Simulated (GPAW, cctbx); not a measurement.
## HfO2: what bonding does to one electron reflection, worked out

HfO2, Fm-3m (no. 225), a = 5.0973 Å, b = 5.0973 Å, c = 5.0973 Å, α = 90.00°, β = 90.00°, γ = 90.00°.

```
atom  mult.    x    y    z
 Hf1      4    0    0    0
  O1      8  1/4  3/4  3/4
```

The structure was built from the fluorite structure type, with a starting volume within about 10 % of a database entry's, and then relaxed; it need not be the stable form.

A DFT run (GPAW, PBE, 550 eV, 6×6×6 k-points, Fermi–Dirac width 0.05 eV) gives the static X-ray structure factor of 020 as 195.719 e for the conventional cell; superposed free atoms give 198.991 e. **Problem.** Find the Fourier component V of the crystal potential and the two-beam extinction distance at 80 kV in both cases.

### 1. Geometry

The cell volume is Ω = 132.44 Å³ and d(020) = 2.5487 Å, so g = 1/d = 0.3924 Å⁻¹.

### 2. The nuclei

Electrons feel nuclei as well as electrons, so the nuclear charges are summed with the same phases.

Phase sums Σ exp(2πi h·x), turned so that the total is real and positive: Hf +4.000, O -8.000. Then F_Z = 72 × (+4.000) + 8 × (-8.000) = 224.00 e. The electron term has the same sign for this reflection.

### 3. Mott–Bethe

Poisson's equation, term by term, gives V = (e/4πε₀)(F_Z − F)/(πΩg²), with e/4πε₀ = 14.3996 V Å.

The prefactor is 14.3996 × 2.5487²/(π × 132.44) = 0.22482 V per electron. Free atoms: (224.00 − 198.991) × 0.22482 = 5.622 V. Crystal: (224.00 − 195.719) × 0.22482 = 6.358 V. F changes by -1.64 % and V by +13.1 %: the same 3.27 e is measured against F_Z − F = 25.0 e in place of F = 199.0 e.

### 4. Extinction distance

In the two-beam case ξ = 1/(λU) with U = 2γm₀eV/h², that is ξ = 150.41 V Å²/(γλV).

At 80 kV, λ = 0.04176 Å and γ = 1.1566. Free atoms: ξ = 554 Å. Crystal: ξ = 490 Å. The thickness fringes go as sin²(πt/ξ), so the two patterns slip by a quarter of a period when t|1/ξ₁ − 1/ξ₀| = 1/4, at t ≈ 106 nm. Thermal motion, absorption and many-beam coupling, left out here, change a real pattern.

### 5. Answer

V(020) is 6.36 V against 5.62 V, and ξ is 490 against 554 Å. Limits: static atoms, two beams.

What the underlying runs cost (HfO2), on shared hosts:

| program | run | level | atoms | k-mesh | cutoff | hardware | wall time |
| --- | --- | --- | --- | --- | --- | --- | --- |
| GPAW | relaxation | PBE | 3 | 5×5×5 | 900 eV | 4 MPI ranks of Arm Neoverse N1 | 25 s |
| GPAW | SCF and density | PBE | 3 | 6×6×6 | 550 eV | 4 MPI ranks of Arm Neoverse N1 | 9.4 s |
| cctbx | structure factors | – | – | – | – | 1 thread of Arm Neoverse N1 | 0.38 s |

Each time is that of one step. Some steps read the files of earlier runs, which need not all be listed here.

[Outputs are excerpts: Python notices, other lines and further rows are left out; steps that failed or that the build refused (PBEsol, TPSS) are not shown.]

[Logs are printed without paths, hosts, clocks, repeated set-up lines and the standing remarks that a program may print on its own settings, such as how far it seeks lower states.]
